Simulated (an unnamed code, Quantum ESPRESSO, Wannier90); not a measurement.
# Ballistic channels from Wannier functions: zigzag W chain, bond 2.25 Å, width 1.6 Å, part 2 of 5

Wanted: localised orbitals and the quantum conductance of this wire: zigzag W chain, bond 2.25 Å, width 1.6 Å.

Quantum ESPRESSO 7.5 and Wannier90 3.1.0; plane-wave DFT, PBE, GBRV ultrasoft pseudopotentials; cross-check by the unnamed code with PAW datasets.

So far. Step 2 (Ground state): The run needed 15 iterations to bring the estimated error under 1e-07 Ry; the largest force on any atom, held or free, is 2.84 eV/Å.

### 4. Neighbour list from wannier90 -pp

Level of this step: maximally localised Wannier functions and ballistic conductance; plane-wave DFT, PBE, GBRV ultrasoft pseudopotentials (Wannier90).

The .win file sets projections and windows: states in the frozen window are kept exactly, the outer window gives room to disentangle.

The input, wan.win:

```
num_wann = 18
num_bands = 38
num_iter = 200
num_print_cycles = 20
conv_tol = 1e-8
conv_window = 5
guiding_centres = true
dis_num_iter = 1500
dis_conv_tol = 1e-8
dis_win_min = -11.1520
dis_win_max = 8.8480
dis_froz_max = 1.3480
search_shells = 120
fermi_energy = -0.1520

transport = true
transport_mode = bulk
one_dim_axis = z
dist_cutoff = 18.88
dist_cutoff_mode = one_dim
tran_win_min = -4.0
tran_win_max = 2.0
tran_energy_step = 0.02

bands_plot = true
bands_num_points = 96
begin kpoint_path
G 0.0 0.0 0.0 Z 0.0 0.0 0.5
end kpoint_path

begin projections
W:s;p;d
end projections

begin unit_cell_cart
ang
  9.0000000000 0.0000000000 0.0000000000
  0.0000000000 8.0000000000 0.0000000000
  0.0000000000 0.0000000000 3.1638584039
end unit_cell_cart

begin atoms_frac
  W  -0.0888888889 0.0000000000 0.0000000000
  W  0.0888888889 0.0000000000 0.5000000000
end atoms_frac

mp_grid = 1 1 12
begin kpoints
  0.0 0.0 0.0000000000
  0.0 0.0 0.0833333333
  0.0 0.0 0.1666666667
  0.0 0.0 0.2500000000
  0.0 0.0 0.3333333333
  0.0 0.0 0.4166666667
  0.0 0.0 0.5000000000
  0.0 0.0 0.5833333333
  0.0 0.0 0.6666666667
  0.0 0.0 0.7500000000
  0.0 0.0 0.8333333333
  0.0 0.0 0.9166666667
end kpoints
```

On the command line:

```console
OMP_NUM_THREADS=1 wannier90.x -pp wan > wan.pp.log
```

Log:

```text
+---------------------------------------------------+
             |                                                   |
             |                   WANNIER90                       |
             |                                                   |
             +---------------------------------------------------+
             |                                                   |
             |        Welcome to the Maximally-Localized         |
             |        Generalized Wannier Functions code         |
             |                             |
             |                                                   |
             |                                                   |
             |  Wannier90 Developer Group:                       |
             |    Giovanni Pizzi    (EPFL)                       |
             |    Valerio Vitale    (Cambridge)                  |
             |    David Vanderbilt  (Rutgers University)         |
             |    Nicola Marzari    (EPFL)                       |
             |    Ivo Souza         (Universidad del Pais Vasco) |
             |    Arash A. Mostofi  (Imperial College London)    |
             |    Jonathan R. Yates (University of Oxford)       |
             |                                                   |
             |  For the full list of Wannier90 3.x authors,      |
             |  please check the code documentation and the      |
             |  README on the GitHub page of the code            |
             |                                                   |
             |                                                   |
             |  Please cite                                      |
             |                                                   |
             |  [ref] "Wannier90 as a community code:            |
             |        new features and applications",            |
             |        G. Pizzi et al., J. Phys. Cond. Matt. 32,  |
             |        165902 (2020).                             |
             |            |
             |                                                   |
             |  in any publications arising from the use of      |
             |  this code. For the method please cite            |
             |                                                   |
             |  [ref] "Maximally Localized Generalised Wannier   |
             |         Functions for Composite Energy Bands"     |
             |         N. Marzari and D. Vanderbilt              |
             |         Phys. Rev. B 56 12847 (1997)              |
             |                                                   |
             |  [ref] "Maximally Localized Wannier Functions     |
             |         for Entangled Energy Bands"               |
             |         I. Souza, N. Marzari and D. Vanderbilt    |
             |         Phys. Rev. B 65 035109 (2001)             |
             |                                                   |
             |                                                   |
             | Copyright (c) 1996-2020                           |
             |        The Wannier90 Developer Group and          |
             |        individual contributors                    |
             |                                                   |
             |      Release: 3.1.0        5th March    2020      |
             |                                                   |
             | This program is free software; you can            |
             | redistribute it and/or modify it under the terms  |
             | of the GNU General Public License as published by |
             | the Free Software Foundation; either version 2 of |
             | the License, or (at your option) any later version|
             |                                                   |
             | This program is distributed in the hope that it   |
             | will be useful, but WITHOUT ANY WARRANTY; without |
             | even the implied warranty of MERCHANTABILITY or   |
             | FITNESS FOR A PARTICULAR PURPOSE. See the GNU     |
             | General Public License for more details.          |
             |                                                   |
             | You should have received a copy of the GNU General|
             | Public License along with this program; if not,   |
             | write to the Free Software Foundation, Inc.,      |
             | 675 Mass Ave, Cambridge, MA 02139, USA.           |
             |                                                   |
             +---------------------------------------------------+
[date or host left out]
             +---------------------------------------------------+

 ******************************************************************************
 * -> Using CODATA 2006 constant values                                       *
 *    (                      *
 * -> Using Bohr value from CODATA                                            *
 ******************************************************************************

 Running in serial (with parallel executable)

                                    ------
                                    SYSTEM
                                    ------

                              Lattice Vectors (Ang)
                    a_1     9.000000   0.000000   0.000000
                    a_2     0.000000   8.000000   0.000000
                    a_3     0.000000   0.000000   3.163858

                   Unit Cell Volume:     227.79781  (Ang^3)

                        Reciprocal-Space Vectors (Ang^-1)
                    b_1     0.698132   0.000000   0.000000
                    b_2     0.000000   0.785398   0.000000
                    b_3     0.000000   0.000000   1.985925

 *----------------------------------------------------------------------------*
 |   Site       Fractional Coordinate          Cartesian Coordinate (Ang)     |
 +----------------------------------------------------------------------------+
 | W    1  -0.08889   0.00000   0.00000   |   -0.80000   0.00000   0.00000    |
 | W    2   0.08889   0.00000   0.50000   |    0.80000   0.00000   1.58193    |
 *----------------------------------------------------------------------------*
                                ------------
                                K-POINT GRID
                                ------------

             Grid size =  1 x  1 x 12      Total points =   12

 *---------------------------------- MAIN ------------------------------------*
 |  Number of Wannier Functions               :                18             |
[...]
|  Iterations before starting guiding centres:                 0             |
 |  Iterations between using guiding centres  :                 1             |
 *----------------------------------------------------------------------------*
 *------------------------------- DISENTANGLE --------------------------------*
 |  Using band disentanglement                :                 T             |
 |  Total number of iterations                :              1500             |
 |  Mixing ratio                              :             0.500             |
 |  Convergence tolerence                     :         1.000E-08             |
 |  Convergence window                        :                 3             |
 *----------------------------------------------------------------------------*
 *-------------------------------- PLOTTING ----------------------------------*
 |  Plotting interpolated bandstructure       :                 T             |
 |   Number of K-path sections                :                 1             |
 |   Divisions along first K-path section     :                96             |
 |   Output format                            :           gnuplot             |
 |   Output mode                              :               s-k             |
 *----------------------------------------------------------------------------*
 |   K-space path sections:                                                   |
 |    From: G       0.000  0.000  0.000     To: Z       0.000  0.000  0.500   |
 *----------------------------------------------------------------------------*
 *------------------------------- TRANSPORT ----------------------------------*
 |  Transport mode                            :              bulk             |
 |   Hamiltonian from external files          :                 F             |
 |   System extended in                       :                 z             |
 |   Centre of the unit cell to which WF are translated (fract. coords):      |
 |                                       0.000000,    0.000000,    0.000000   |
 |  Fermi energy (eV)                         :            -0.152             |
 *----------------------------------------------------------------------------*

 *---------------------------------- K-MESH ----------------------------------*
 +----------------------------------------------------------------------------+
 |                    Distance to Nearest-Neighbour Shells                    |
 |                    ------------------------------------                    |
 |          Shell             Distance (Ang^-1)          Multiplicity         |
 |          -----             -----------------          ------------         |
 |             1                   0.165494                      2            |
 |             2                   0.330987                      2            |
 |             3                   0.496481                      2            |
 |             4                   0.661975                      2            |
 |             5                   0.698132                      2            |
 |             6                   0.717479                      4            |
 |             7                   0.772619                      4            |
 |             8                   0.785398                      2            |
 |             9                   0.802645                      4            |
 |            10                   0.827469                      2            |
 |            11                   0.852293                      4            |
 |            12                   0.856669                      4            |
 |            13                   0.929163                      4            |
 |            14                   0.962080                      4            |
 |            15                   0.992962                      2            |
 |            16                   1.027162                      4            |
[...]
|           113                   2.294237                      4            |
 |           114                   2.303306                      8            |
 |           115                   2.316912                      2            |
 |           116                   2.317858                      4            |
 |           117                   2.324420                      8            |
 |           118                   2.332713                      8            |
 |           119                   2.356194                      2            |
 |           120                   2.361999                      4            |
 +----------------------------------------------------------------------------+
 | The b-vectors are chosen automatically                                     |
 | SVD found small singular value, Rejecting this shell and trying the next   |
 | SVD found small singular value, Rejecting this shell and trying the next   |
 | The following shells are used:   1,  5,  8                                 |
 +----------------------------------------------------------------------------+
 |                        Shell   # Nearest-Neighbours                        |
 |                        -----   --------------------                        |
 |                          1               2                                 |
 |                          5               2                                 |
 |                          8               2                                 |
 +----------------------------------------------------------------------------+
 | Completeness relation is fully satisfied [Eq. (B1), PRB 56, 12847 (1997)]  |
 +----------------------------------------------------------------------------+
 |                  b_k Vectors (Ang^-1) and Weights (Ang^2)                  |
 |                  ----------------------------------------                  |
 |            No.         b_k(x)      b_k(y)      b_k(z)        w_b           |
 |            ---        --------------------------------     --------        |
 |             1         0.000000    0.000000    0.165494    18.256051        |
 |             2         0.000000    0.000000   -0.165494    18.256051        |
 |             3         0.698132    0.000000    0.000000     1.025877        |
 |             4        -0.698132    0.000000    0.000000     1.025877        |
 |             5         0.000000    0.785398    0.000000     0.810569        |
 |             6         0.000000   -0.785398    0.000000     0.810569        |
 +----------------------------------------------------------------------------+
 |                           b_k Directions (Ang^-1)                          |
 |                           -----------------------                          |
 |            No.           x           y           z                         |
 |            ---        --------------------------------                     |
 |             1         0.000000    0.000000    0.165494                     |
 |             2         0.698132    0.000000    0.000000                     |
 |             3         0.000000    0.785398    0.000000                     |
 +----------------------------------------------------------------------------+

 *============================================================================*

 Starting a new Wannier90 calculation ...

 Exiting... wan.nnkp written.
```

Hardware: 1 MPI rank of Intel Xeon Platinum 8488C (Sapphire Rapids), shared host.

### 5. Overlaps and projections

pw2wannier90.x computes the overlaps between neighbouring k-points and the projections.

The input, wan.p2w.in:

```
&inputpp
  prefix = 'nscf'
  outdir = './out'
  seedname = 'wan'
  write_mmn = .true.
  write_amn = .true.
  write_unk = .false.
/
```

On the command line:

```console
OMP_NUM_THREADS=1 mpirun -n 2 pw2wannier90.x -in wan.p2w.in > wan.p2w.out
```

Log:

```text
[banner, memory and clock lines left out]
Program PW2WANNIER v.7.5 starts

          URL

     Reading nscf_save data

     ./out/nscf.save/

     IMPORTANT: XC functional enforced from input :
     Exchange-correlation= PBE
                           (   1   4   3   4   0   0   0)
     Any further DFT definition will be discarded
     Please, verify this is what you really want

     Check: negative core charge=   -0.000004

     negative rho (up, down):  1.239E-01 0.000E+00
     Reading collected, re-writing distributed wavefunctions

      Spin CASE ( default = unpolarized )

  Wannier mode is: standalone

  -----------------
  *** Reading nnkp
  -----------------

  Checking info from wannier.nnkp file

  - Real lattice is ok
  - Reciprocal lattice is ok
  - K-points are ok
  - Number of wannier functions is ok ( 18)
  - All guiding functions are given

  Projections:
   -0.088890    0.000000    0.000000  0  1  1    1.000000
   -0.088890    0.000000    0.000000  1  1  1    1.000000
   -0.088890    0.000000    0.000000  1  2  1    1.000000
   -0.088890    0.000000    0.000000  1  3  1    1.000000
   -0.088890    0.000000    0.000000  2  1  1    1.000000
   -0.088890    0.000000    0.000000  2  2  1    1.000000
   -0.088890    0.000000    0.000000  2  3  1    1.000000
   -0.088890    0.000000    0.000000  2  4  1    1.000000
   -0.088890    0.000000    0.000000  2  5  1    1.000000
    0.088890    0.000000    0.175770  0  1  1    1.000000
    0.088890    0.000000    0.175770  1  1  1    1.000000
    0.088890    0.000000    0.175770  1  2  1    1.000000
    0.088890    0.000000    0.175770  1  3  1    1.000000
    0.088890    0.000000    0.175770  2  1  1    1.000000
    0.088890    0.000000    0.175770  2  2  1    1.000000
    0.088890    0.000000    0.175770  2  3  1    1.000000
    0.088890    0.000000    0.175770  2  4  1    1.000000
    0.088890    0.000000    0.175770  2  5  1    1.000000

  Reading data about k-point neighbours

  All neighbours are found

  Opening pp-files

  *** Compute  A projections

  Number of local k points =       12
       1       2       3       4       5       6       7       8       9      10
      11      12
  AMN calculated

  ---------------
  *** Compute  M
  ---------------

  Number of local k points =       12
       1       2       3       4       5       6       7       8       9      10
      11      12
  MMN calculated

  *** Orbital terms are not computed

  *** SHC terms are not computed

  ----------------
  *** Write bands
  ----------------

  *** Plot info is not printed

  *** Parity info is not printed

  ------------
  *** Stop pp
  ------------

     Internal routines:
```

(Continued in part 3 of 5.)

[Logs are printed without paths, hosts, clocks, repeated set-up lines and the standing remarks that a program may print on its own settings, such as how far it seeks lower states.]

[Hosts, paths, dates, database ids (printed as entryN), source tags and the programs' standing remarks are cut or masked in the printed files.]

[Maps of the electrostatic potential energy from the unnamed code leave out the sawtooth potential of an applied field or a dipole correction, so their vacuum need not be flat; planar profiles and work functions include it.]
